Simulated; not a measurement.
**GaP/AlP: short-period superlattices**

How do the layer thicknesses change the gap of GaP/AlP? The crystals are GaP zinc blende(001) and AlP zinc blende(001), on a common net of side 3.896 Å (+0.0 % and +0.0 % against typed lattice constants near PBE's). Layer spacings come from each crystal relaxed along the normal on that net, and the joins take bond lengths estimated from both crystals. The stacks are then relaxed. The first steps treat the bulk crystals alone.

Program: an electronic-structure code. Level of theory: PBE DFT, plane waves, PAW files, in the first sound run; inputs show where later runs differ. Results are calculated unless marked as measured.

## Step 1: The structure

Symmetry: F-43m, No. 216, cubic system. The conventional cell has a = 5.510 Å, b = 5.510 Å, c = 5.510 Å, α = 90.00°, β = 90.00°, γ = 90.00°. Nearest to Ga lie 4 P at 2.39 Å. Nearest to P lie 4 Ga at 2.39 Å. Farther neighbours are not listed.

## Step 2: Relaxing along the normal, crystal GaP zinc blende(001)

The crystal is held to the common net and relaxed along the normal.

Input file input.yaml:

```yaml
crystal:
  lattice:
    - [3.8961583643, 0.0, 0.0]
    - [0.0, 3.8961583643, 0.0]
    - [0.0, 0.0, 5.51]
  atoms:
    - { symbol: Ga, position: [0.0, 0.0, 0.0] }
    - { symbol: P, position: [0.5, 0.0, 0.25] }
    - { symbol: Ga, position: [0.5, 0.5, 0.5] }
    - { symbol: P, position: [0.0, 0.5, 0.75] }
kpoints:
  mp_grid: { grid: [6, 6, 4] }
scf:
  occupations: { method: fixed }
  max_iter: 120
hamiltonian:
  xc: pbe
output: {}
relax:
  f_tol: 0.01
  max_steps: 40
  cell: { fix: [a, b, angles] }
```

The run is started by

```bash
> dft run input.yaml --threads 8 --pin off --max-ram 20480MiB --backend cpu --events-out ev --progress --plain --runs-dir out
```

Numbers of over 12 decimals in the logs are rounded to 6 here.

The program printed:

```text
Engine: dft, aarch64-unknown-linux-gnu
Pseudopotentials: kind: paw
Pseudopotential: Ga, paw, valence charge 13, recommended cutoff 420 eV (normal), Ga.paw
Pseudopotential: P, paw, valence charge 5, recommended cutoff 420 eV (normal), P.paw
Functional definition: PBE
  parameter kappa = 0.804
  parameter beta = 0.066725
  exchange = pbe_x(kappa = kappa, mu = beta*pi^2/3)
  correlation = pbe_c(beta = beta)
Crystal: 4 atoms, lattice volume = 83.642 Å³
Basis set: ecut = 420 eV, 1659 PW (Γ), exchange–correlation on 54×54×80 points (8 copies of the dense FFT grid, shifted against one another)
Bands: 22, of which v1, the nominal top of the filled ones, is band 18 counted from 1 (17 counted from 0)
Symmetry: 16 space group operations
Space group: F-43m (ITA 216), of the structure as read, at distance tolerance 4.4e-5 Å
k-points: 30 of 144 (time reversal used)
Non-local potential: Ga, projectors of the file, l = 0: 2, l = 1: 2, l = 2: 3, l = 3: 1
Non-local potential: P, projectors of the file, l = 0: 2, l = 1: 2, l = 2: 2
PAW form: soft (Blöchl's): semilocal exchange-correlation on the pseudo side does not see the compensation charge
PAW one-centre angular grid: Ga, 590 points (default); XC on 64 Gauss nodes
PAW one-centre angular grid: P, 110 points (default); XC on 64 Gauss nodes
Initial density: superposition of atomic densities (neutral atoms: chi_scale 0, normalization atom), corrected by the library's trained network
Initial wavefunctions: pseudopotential atomic-orbital guess
Functional: x = pbe(κ = 0.804, μ = 0.219515), c = pbe(β = 0.066725)
SCF iter   1: F=—  HF=-9079.111113 eV  |F-HF|=—  |Δ(HF+E_count)|=         —  Δρ=1.43e-3  dr2=2.67e-3  ethr=1.77e-3  ⟨swp⟩=5.1  Hψ=2766  notcnv=0  defer=51
preconditioner: auto → Resta (q_TF=auto, 2.371 Å⁻¹)  ε∞=4.1  [insulator: Δε(μ)=1.558 eV  Ē_g=13.810 eV  n_scr=20 (ndim 8)  ℏωp=24.4 eV  f_vac=0.018  ε∞_Penn≈4.1]
SCF iter   2: F=—  HF=-9079.108309 eV  |F-HF|=—  |Δ(HF+E_count)|=   2.80e-3  Δρ=1.00e-3  dr2=8.44e-4  ethr=7.42e-6  ⟨swp⟩=2.8  Hψ=1552  notcnv=0  defer=60
SCF iter   3: F=—  HF=-9079.108226 eV  |F-HF|=—  |Δ(HF+E_count)|=   8.29e-5  Δρ=4.11e-4  dr2=2.48e-4  ethr=2.34e-6  ⟨swp⟩=2.0  Hψ=1268  notcnv=0  defer=60
SCF iter   4: F=—  HF=-9079.108324 eV  |F-HF|=—  |Δ(HF+E_count)|=   9.81e-5  Δρ=1.96e-4  dr2=2.85e-5  ethr=6.88e-7  ⟨swp⟩=2.0  Hψ=949  notcnv=0  defer=57
SCF iter   5: F=—  HF=-9079.108342 eV  |F-HF|=—  |Δ(HF+E_count)|=   1.77e-5  Δρ=4.48e-5  dr2=2.33e-6  ethr=7.93e-8  ⟨swp⟩=2.0  Hψ=1197  notcnv=0  defer=44
SCF iter   6: F=—  HF=-9079.108347 eV  |F-HF|=—  |Δ(HF+E_count)|=   4.59e-6  Δρ=1.52e-5  dr2=1.01e-7  ethr=6.48e-9  ⟨swp⟩=2.0  Hψ=1200  notcnv=0  defer=52
SCF iter   7: F=-9079.108347 eV  HF=-9079.108347 eV  |F-HF|=7.26e-10  |Δ(HF+E_count)|=   1.33e-7  Δρ=1.05e-6  dr2=9.77e-10  ethr=2.78e-10  ⟨swp⟩=4.8  Hψ=2420  notcnv=0
SCF 1 converged in 7 iterations: F = -9079.108347 eV  dr2 = 9.77e-10
  greatest PAW one-centre occupation: 0.994 electrons in one spin orbital (limit 2), on the Ga atom at site 2 (counted from 0), in its partial waves of l = 2
relax step   1: F+E_penalty+E_count = -9079.10834668 eV  Δ(F+E_penalty+E_count) = +0.000e0 eV  max|allowed force component| = 1.960e-16 eV/Å  Δτ_max = 0.0000 Å  P = -0.160 GPa  Ω = 83.642 Å³  fix = [a, b, alpha, beta, gamma]  reactions: a -0.112, b -0.112 GPa  (7 SCF iters, dr2 threshold 1.00e-7 eV, accepted)
Crystal: 4 atoms, lattice volume = 83.498 Å³
Initial density: handed on by an earlier stage of this run
Initial wavefunctions: those handed on with the density
iter 1 solved again at ethr=3.38e-8 eV; its pass at ethr=3.10e-3 eV (dr2=1.22e-5 eV) is discarded
SCF iter   1: F=—  HF=-9079.108520 eV  |F-HF|=—  |Δ(HF+E_count)|=         —  Δρ=1.11e-4  dr2=1.18e-5  ethr=3.38e-8  ⟨swp⟩=3.0  Hψ=3154  notcnv=0  defer=26
automatic band count: iteration 1 solves 21 bands in place of 22: the levels show a gap, and the empty bands left out lie too high to hold charge; the band table lists the bands solved (type scf.n_extra_bands for more)
preconditioner: auto → Resta (q_TF=auto, 2.371 Å⁻¹)  ε∞=4.3  [insulator: Δε(μ)=1.570 eV  Ē_g=13.516 eV  n_scr=20 (ndim 8)  ℏωp=24.4 eV  f_vac=0.011  ε∞_Penn≈4.3]
SCF iter   2: F=—  HF=-9079.108513 eV  |F-HF|=—  |Δ(HF+E_count)|=   7.08e-6  Δρ=6.37e-5  dr2=3.74e-6  ethr=3.28e-8  ⟨swp⟩=1.5  Hψ=699  notcnv=0  defer=26
SCF iter   3: F=—  HF=-9079.108513 eV  |F-HF|=—  |Δ(HF+E_count)|=   1.40e-7  Δρ=1.63e-5  dr2=2.30e-7  ethr=1.04e-8  ⟨swp⟩=2.8  Hψ=1173  notcnv=0  defer=26
SCF iter   4: F=-9079.108513 eV  HF=-9079.108513 eV  |F-HF|=1.92e-8  |Δ(HF+E_count)|=   8.01e-9  Δρ=7.55e-6  dr2=4.87e-8  ethr=4.50e-10  ⟨swp⟩=5.0  Hψ=2498  notcnv=0
SCF 2 converged in 4 iterations: F = -9079.108513 eV  dr2 = 4.87e-8
relax step   2: F+E_penalty+E_count = -9079.10851308 eV  Δ(F+E_penalty+E_count) = -1.664e-4 eV  max|allowed force component| = 8.500e-17 eV/Å  Δτ_max = 0.0000 Å  P = -0.027 GPa  Ω = 83.498 Å³  energy of the carried Pulay correction = +3.439e-5 eV  fix = [a, b, alpha, beta, gamma]  reactions: a -0.022, b -0.022 GPa  (4 SCF iters, dr2 threshold 1.62e-7 eV, accepted)
Initial wavefunctions: pseudopotential atomic-orbital guess (no wavefunctions were taken with the density)
iter 1 solved again at ethr=5.57e-7 eV; its pass at ethr=3.10e-3 eV (dr2=2.00e-4 eV) is discarded
SCF iter   1: F=—  HF=-9079.108480 eV  |F-HF|=—  |Δ(HF+E_count)|=         —  Δρ=6.24e-6  dr2=3.61e-8  ethr=5.57e-7  ⟨swp⟩=3.1  Hψ=4377  notcnv=0  defer=60
eigensolver tolerance schedule: the retry pair's looser diagonalisation over-reported the residual by 5550.86 of it (diagonalisation noise at 349.59 of the residual, at the tolerance the schedule requests for it); recorded, not acted on — ethr = c·dr2/N_el stays at c = 1.0e-1
preconditioner: auto → Resta (q_TF=auto, 2.371 Å⁻¹)  ε∞=4.1  [insulator: Δε(μ)=1.569 eV  Ē_g=13.811 eV  n_scr=20 (ndim 8)  ℏωp=24.4 eV  f_vac=0.011  ε∞_Penn≈4.1]
SCF iter   2: F=—  HF=-9079.108473 eV  |F-HF|=—  |Δ(HF+E_count)|=   6.85e-6  Δρ=3.89e-6  dr2=1.44e-8  ethr=1.00e-10  ⟨swp⟩=3.3  Hψ=1724  notcnv=0  defer=51
SCF iter   3: F=—  HF=-9079.108473 eV  |F-HF|=—  |Δ(HF+E_count)|=   1.55e-8  Δρ=2.23e-6  dr2=5.57e-9  ethr=3.99e-11  ⟨swp⟩=1.9  Hψ=758  notcnv=0  defer=51
SCF iter   4: F=—  HF=-9079.108473 eV  |F-HF|=—  |Δ(HF+E_count)|=   9.76e-9  Δρ=2.65e-7  dr2=3.05e-11  ethr=1.00e-12  ⟨swp⟩=4.4  Hψ=3107  notcnv=0
SCF iter   5: F=-9079.108473 eV  HF=-9079.108473 eV  |F-HF|=1.46e-11  |Δ(HF+E_count)|=  8.37e-11  Δρ=1.20e-7  dr2=8.62e-12  ethr=1.00e-12  ⟨swp⟩=5.0  Hψ=2520  notcnv=0
SCF 3 converged in 5 iterations: F = -9079.108473 eV  dr2 = 8.62e-12
relax step   3: F+E_penalty+E_count = -9079.10847268 eV  Δ(F+E_penalty+E_count) = +4.041e-5 eV  max|allowed force component| = 7.806e-17 eV/Å  Δτ_max = 0.0000 Å  P = -0.028 GPa  Ω = 83.498 Å³  fix = [a, b, alpha, beta, gamma]  reactions: a -0.022, b -0.022 GPa  stress off target by 3.88e-2 GPa on what of the cell is left free  SCF on the basis re-selected at this cell (its energy is not comparable with the rows above)  (5 SCF iters)
basis re-selected at this cell: Δ(F+E_penalty+E_count) = +4.041e-5 eV, ΔP = -0.000 GPa vs the last step (what re-selecting the basis moved, of the pressure what is left beyond the Pulay correction that the steps carried, after the strain that the cell walked since its last selection, with what the two solves' SCF thresholds leave and, on support functions, any second-order correction that the steps lacked; it is no m [...]
SCF converged after 5 iterations
Free energy (F): -9079.108473 eV
Harris-Foulkes:  -9079.108473 eV  (|F-HF|=1.46e-11)
Internal energy: -9079.108473 eV  (E = F + TS)
E sigma→0 (E₀):  -9079.108473 eV
Fermi energy:    6.708826 eV
--- Per-component energies (eV) ---
  E_band       = -127.680339
  E_kinetic    = 370.746473
  E_local      = -4442.169697  (includes V_loc(G=0)·N_el)
  E_nonlocal   = 917.670436
  E_hartree    = 2050.820321
  E_xc         = -260.595882
  E_vxc        = -236.785849  (∫ρ·V_xc dr)
  E_paw        = -5117.144049  (= ΣΔE_a)
  E_vpaw       = -838.781923  (= ΣTr[D̂ρ^β])
  E_aug_tail   = -0.000186  (compensation charges beyond the density's cutoff)
  E_ewald      = -2598.435888
  E_smearing   = -0.000000  (= −TS)
  E_closure    = 0.000000  (closes the sum)
  Σ components = -9079.108473   (vs F -9079.108473, Δ=0.00e0)
--- Forces (eV/Å), atoms counted from 1 ---
  atom   1  Ga     0.00000000    -0.00000000     0.00000000
  atom   2  P     -0.00000000     0.00000000     0.00000000
  atom   3  Ga     0.00000000    -0.00000000    -0.00000000
  atom   4  P     -0.00000000     0.00000000    -0.00000000
  max |Σ_I F_I| component: 2.08e-17 eV/Å
--- Stress (GPa, compression-positive) ---
       -0.022068       0.000000      -0.000000
        0.000000      -0.022068       0.000000
       -0.000000       0.000000      -0.038786
  P = ⅓ Tr σ = -0.0276 GPa (-0.276 kbar)
--- Relaxed structure (2 steps of the walk, 2 accepted, 1 SCFs on fresh bases) ---
  F+E_penalty+E_count = -9079.10847268 eV   max|allowed force component| = 7.806e-17 eV/Å   (the final SCF, on the basis selected at the relaxed cell)
  cell:  # Å, volume = 83.4978 Å³
    - [3.8961583643, 0, 0]
    - [0, 3.8961583643, 0]
    - [0, 0, 5.500498]
  atoms:
    - { symbol: Ga, position: [0, 0, 0] }
    - { symbol: P, position: [0.5, 0, 0.250000] }
    - { symbol: Ga, position: [0.5, 0.5, 0.500000] }
    - { symbol: P, position: [0, 0.5, 0.75] }
```

The job ended after 3.5 s (8 threads of Arm Neoverse N1, shared host; peak memory 0.39 GiB).

Relaxation path:

| step | energy less that of the first step (eV) | largest force component (eV/Å) | pressure (GPa) | volume (Å³) |
| --- | --- | --- | --- | --- |
| 1 | 0.0000 | 0.0000 | -0.16 | 83.64 |
| 2 | -0.0002 | 0.0000 | -0.03 | 83.50 |
| 3* | -0.0001 | 0.0000 | -0.03 | 83.50 |

Relaxation steps marked * repeat the geometry before them on a plane-wave basis chosen anew for their cell, so energy and pressure can jump there.

The run keeps the 16 symmetry operations that it works with, so distortions that break them were not tested.

| cell as run | before | after | change |
| --- | --- | --- | --- |
| a (Å) | 3.896 | 3.896 | -0.0 % |
| b (Å) | 3.896 | 3.896 | -0.0 % |
| c (Å) | 5.510 | 5.500 | -0.2 % |
| volume (Å³/atom) | 20.91 | 20.87 | -0.2 % |

The relaxed structure:

```xyz
4
Lattice="3.8962 0.0000 0.0000 0.0000 3.8962 0.0000 0.0000 0.0000 5.5005" Properties=species:S:1:pos:R:3 pbc="T T T"
Ga    0.0000    0.0000    0.0000
P     1.9481    0.0000    1.3751
Ga    1.9481    1.9481    2.7502
P     0.0000    1.9481    4.1254
```

This step gave:

* free energy: -9079.1085 eV
* Fermi energy: 6.709 eV
* pressure: -0.02764 GPa

The cell shrank by 0.2 % in volume.

## Step 3: The bulk crystal and its band edges, crystal GaP zinc blende(001)

The band edges of this cell are searched, off the mesh as well.

Input file input.yaml:

```yaml
crystal:
  lattice:
    - [3.8961583643, 0.0, 0.0]
    - [0.0, 3.8961583643, 0.0]
    - [0.0, 0.0, 5.5004980447]
  atoms:
    - { symbol: Ga, position: [0.0, 0.0, 0.0] }
    - { symbol: P, position: [0.5, 0.0, 0.25] }
    - { symbol: Ga, position: [0.5, 0.5, 0.5] }
    - { symbol: P, position: [0.0, 0.5, 0.75] }
kpoints:
  mp_grid: { grid: [6, 6, 6] }
  band_path: { path: [VBM, CBM], npoints: 24 }
scf:
  occupations: { method: fixed }
  max_iter: 120
hamiltonian:
  xc: pbe
output:
  eigenvalues: true
checkpoint:
  write: GaP.run
  compress: false
  write_wavefunctions: false
```

The program printed:

```text
[...]
Crystal: 4 atoms, lattice volume = 83.498 Å³
Basis set: ecut = 420 eV, 1659 PW (Γ)
Bands: 22, of which v1, the nominal top of the filled ones, is band 18 counted from 1 (17 counted from 0)
Symmetry: 16 space group operations
[...]
k-points: 40 of 216 (time reversal used)
[...]
SCF iter   1: F=—  HF=-9079.111736 eV  |F-HF|=—  |Δ(HF+E_count)|=         —  Δρ=1.43e-3  dr2=2.68e-3  ethr=1.77e-3  ⟨swp⟩=5.1  Hψ=3691  notcnv=0  defer=65
[...]
SCF iter   7: F=-9079.108954 eV  HF=-9079.108954 eV  |F-HF|=7.31e-10  |Δ(HF+E_count)|=   1.29e-7  Δρ=1.07e-6  dr2=1.02e-9  ethr=2.78e-10  ⟨swp⟩=7.7  Hψ=3542  notcnv=0
SCF 1 converged in 7 iterations: F = -9079.108954 eV  dr2 = 1.02e-9
[...]
NSCF: frozen V_eff on 40 k-points
[...]
SCF converged after 7 iterations
Free energy (F): -9079.108954 eV
[...]
Internal energy: -9079.108954 eV  (E = F + TS)
E sigma→0 (E₀):  -9079.108954 eV
Fermi energy:    6.708791 eV
[...]
--- Band table (eV; the first three rows and the last of 40) ---
  k-point 0: bands = [... 14 lower, 4.1180, 6.7003, 6.7003, 6.7088, 8.2778, 8.4131, 8.5415, 10.5923]
  k-point 1: bands = [... 14 lower, 4.2312, 5.8094, 6.3912, 6.3912, 8.3359, 8.9192, 9.1105, 10.3001]
  k-point 2: bands = [... 14 lower, 4.5629, 4.5629, 5.7438, 5.7438, 8.4935, 9.4607, 9.6171, 10.3490]
  k-point 39: bands = [... 14 lower, 3.2723, 3.2723, 3.4285, 3.4285, 11.4069, 11.4069, 11.4426, 11.4426]
```

Elapsed: 7.3 s, on 8 threads; peak memory 0.4 GiB; 52 s of CPU time.

The column dr2 measures how far the density is from self-consistency, as an energy; F and HF (Harris–Foulkes) agree once it is small.

Numbers from this step:

| Item | Value |
| --- | --- |
| free energy | -9079.1090 eV |
| gap on the k-mesh | 1.569 eV |
| gap on path | 1.569 eV, by band count; negative where bands overlap |
| edge places on path | 0, 0 1/A along the path |

Levels at VBM (eV): -6.61, -2.59, -2.59, -0.01, -0.01, 0.00, 1.57, 1.70, 1.83, 3.88.

The searched edges give 1.57 eV, as on the mesh.

## Step 4: Relaxing along the normal, crystal AlP zinc blende(001)

System of this step: AlP. It takes space group F-43m (No. 216, cubic). Conventional cell: a = 5.510 Å, b = 5.510 Å, c = 5.510 Å, α = 90.00°, β = 90.00°, γ = 90.00°. Al has 4 P at 2.39 Å nearest. Nearest to P lie 4 Al at 2.39 Å. Farther neighbours are not listed.

The crystal is held to the common net and relaxed along the normal.

Input file input.yaml:

```yaml
crystal:
  lattice:
    - [3.8961583643, 0.0, 0.0]
    - [0.0, 3.8961583643, 0.0]
    - [0.0, 0.0, 5.51]
  atoms:
    - { symbol: Al, position: [0.0, 0.0, 0.0] }
    - { symbol: P, position: [0.5, 0.0, 0.25] }
    - { symbol: Al, position: [0.5, 0.5, 0.5] }
    - { symbol: P, position: [0.0, 0.5, 0.75] }
kpoints:
  mp_grid: { grid: [6, 6, 4] }
scf:
  occupations: { method: fixed }
  max_iter: 120
hamiltonian:
  xc: pbe
output: {}
relax:
  f_tol: 0.01
  max_steps: 40
  cell: { fix: [a, b, angles] }
```

The program printed:

```text
[...]
Crystal: 4 atoms, lattice volume = 83.642 Å³
Basis set: ecut = 420 eV, 1659 PW (Γ), exchange–correlation on 54×54×80 points (8 copies of the dense FFT grid, shifted against one another)
Bands: 12, of which v1, the nominal top of the filled ones, is band 8 counted from 1 (7 counted from 0)
Symmetry: 16 space group operations
[...]
k-points: 30 of 144 (time reversal used)
[...]
SCF iter   1: F=—  HF=-2588.883422 eV  |F-HF|=—  |Δ(HF+E_count)|=         —  Δρ=1.35e-3  dr2=2.67e-3  ethr=1.77e-3  ⟨swp⟩=5.5  Hψ=2245  notcnv=0  defer=54
[...]
SCF iter   6: F=-2588.882769 eV  HF=-2588.882769 eV  |F-HF|=3.64e-12  |Δ(HF+E_count)|=   2.29e-9  Δρ=1.46e-7  dr2=1.88e-11  ethr=1.02e-11  ⟨swp⟩=1.9  Hψ=1228  notcnv=0
SCF 1 converged in 6 iterations: F = -2588.882769 eV  dr2 = 1.88e-11
[...]
relax step   1: F+E_penalty+E_count = -2588.88276931 eV  Δ(F+E_penalty+E_count) = +0.000e0 eV  max|allowed force component| = 1.362e-16 eV/Å  Δτ_max = 0.0000 Å  P = -0.093 GPa  Ω = 83.642 Å³  fix = [a, b, alpha, beta, gamma]  reactions: a -0.063, b -0.063 GPa  (6 SCF iters, dr2 threshold 1.00e-7 eV, accepted)
Crystal: 4 atoms, lattice volume = 83.554 Å³
[...]
SCF iter   4: F=-2588.882834 eV  HF=-2588.882834 eV  |F-HF|=1.45e-9  |Δ(HF+E_count)|=   9.30e-9  Δρ=2.04e-6  dr2=2.16e-9  ethr=3.73e-10  ⟨swp⟩=5.0  Hψ=1310  notcnv=0
SCF 2 converged in 4 iterations: F = -2588.882834 eV  dr2 = 2.16e-9
relax step   2: F+E_penalty+E_count = -2588.88283398 eV  Δ(F+E_penalty+E_count) = -6.467e-5 eV  max|allowed force component| = 1.362e-16 eV/Å  Δτ_max = 0.0000 Å  P = -0.007 GPa  Ω = 83.554 Å³  energy of the carried Pulay correction = +1.621e-5 eV  fix = [a, b, alpha, beta, gamma]  reactions: a +0.001, b +0.001 GPa  (4 SCF iters, dr2 threshold 5.97e-8 eV, accepted)
[...]
SCF iter   4: F=-2588.882820 eV  HF=-2588.882820 eV  |F-HF|=5.00e-12  |Δ(HF+E_count)|=  2.15e-10  Δρ=8.14e-8  dr2=4.73e-12  ethr=1.00e-12  ⟨swp⟩=5.0  Hψ=1337  notcnv=0
SCF 3 converged in 4 iterations: F = -2588.882820 eV  dr2 = 4.73e-12
relax step   3: F+E_penalty+E_count = -2588.88281995 eV  Δ(F+E_penalty+E_count) = +1.402e-5 eV  max|allowed force component| = 1.457e-16 eV/Å  Δτ_max = 0.0000 Å  P = -0.007 GPa  Ω = 83.554 Å³  fix = [a, b, alpha, beta, gamma]  reactions: a +0.001, b +0.001 GPa  stress off target by 2.34e-2 GPa on what of the cell is left free  SCF on the basis re-selected at this cell (its energy is not comparable with the rows above)  (4 SCF iters)
[...]
SCF converged after 4 iterations
Free energy (F): -2588.882820 eV
[...]
Internal energy: -2588.882820 eV  (E = F + TS)
E sigma→0 (E₀):  -2588.882820 eV
Fermi energy:    4.798716 eV
[...]
--- Stress (GPa, compression-positive) ---
        0.001033       0.000000       0.000000
        0.000000       0.001033       0.000000
        0.000000       0.000000      -0.023422
  P = ⅓ Tr σ = -0.0071 GPa (-0.071 kbar)
--- Relaxed structure (2 steps of the walk, 2 accepted, 1 SCFs on fresh bases) ---
[...]
cell:  # Å, volume = 83.5545 Å³
    - [3.8961583643, 0.0, 0]
    - [0.0, 3.8961583643, 0]
    - [0, 0, 5.504231]
  atoms:
    - { symbol: Al, position: [0, 0, 0] }
    - { symbol: P, position: [0.5, 0, 0.25] }
    - { symbol: Al, position: [0.5, 0.5, 0.5] }
    - { symbol: P, position: [0, 0.5, 0.750000] }
```

It took 2.3 s on 8 threads; peak memory 0.41 GiB; 14 s of CPU time.

The steps of the relaxation:

| step | energy less that of the first step (eV) | largest force component (eV/Å) | pressure (GPa) | volume (Å³) |
| --- | --- | --- | --- | --- |
| 1 | 0.0000 | 0.0000 | -0.09 | 83.64 |
| 2 | -0.0001 | 0.0000 | -0.01 | 83.55 |
| 3* | -0.0001 | 0.0000 | -0.01 | 83.55 |

Relaxation steps marked * repeat the geometry before them on a plane-wave basis chosen anew for their cell, so energy and pressure can jump there.

Forces are held to the 16 operations that the run works with; a distortion that breaks them can't arise in this run.

| cell as run | before | after | change |
| --- | --- | --- | --- |
| a (Å) | 3.896 | 3.896 | -0.0 % |
| b (Å) | 3.896 | 3.896 | -0.0 % |
| c (Å) | 5.510 | 5.504 | -0.1 % |
| volume (Å³/atom) | 20.91 | 20.89 | -0.1 % |

Final coordinates:

```xyz
4
Lattice="3.8962 0.0000 0.0000 0.0000 3.8962 0.0000 0.0000 0.0000 5.5042" Properties=species:S:1:pos:R:3 pbc="T T T"
Al    0.0000    0.0000    0.0000
P     1.9481    0.0000    1.3761
Al    1.9481    1.9481    2.7521
P     0.0000    1.9481    4.1282
```

Numbers from this step:

| Property | Result |
| --- | --- |
| free energy | -2588.8828 eV |
| Fermi energy | 4.799 eV |
| pressure | -0.007119 GPa |

(Continued in part 2 of 6.)

[Logs are printed without paths, hosts, clocks, repeated set-up lines and the standing remarks that a program may print on its own settings, such as how far it seeks lower states.]

[Hosts, paths, dates, database ids (printed as entryN), source tags and the programs' standing remarks are cut or masked in the printed files.]
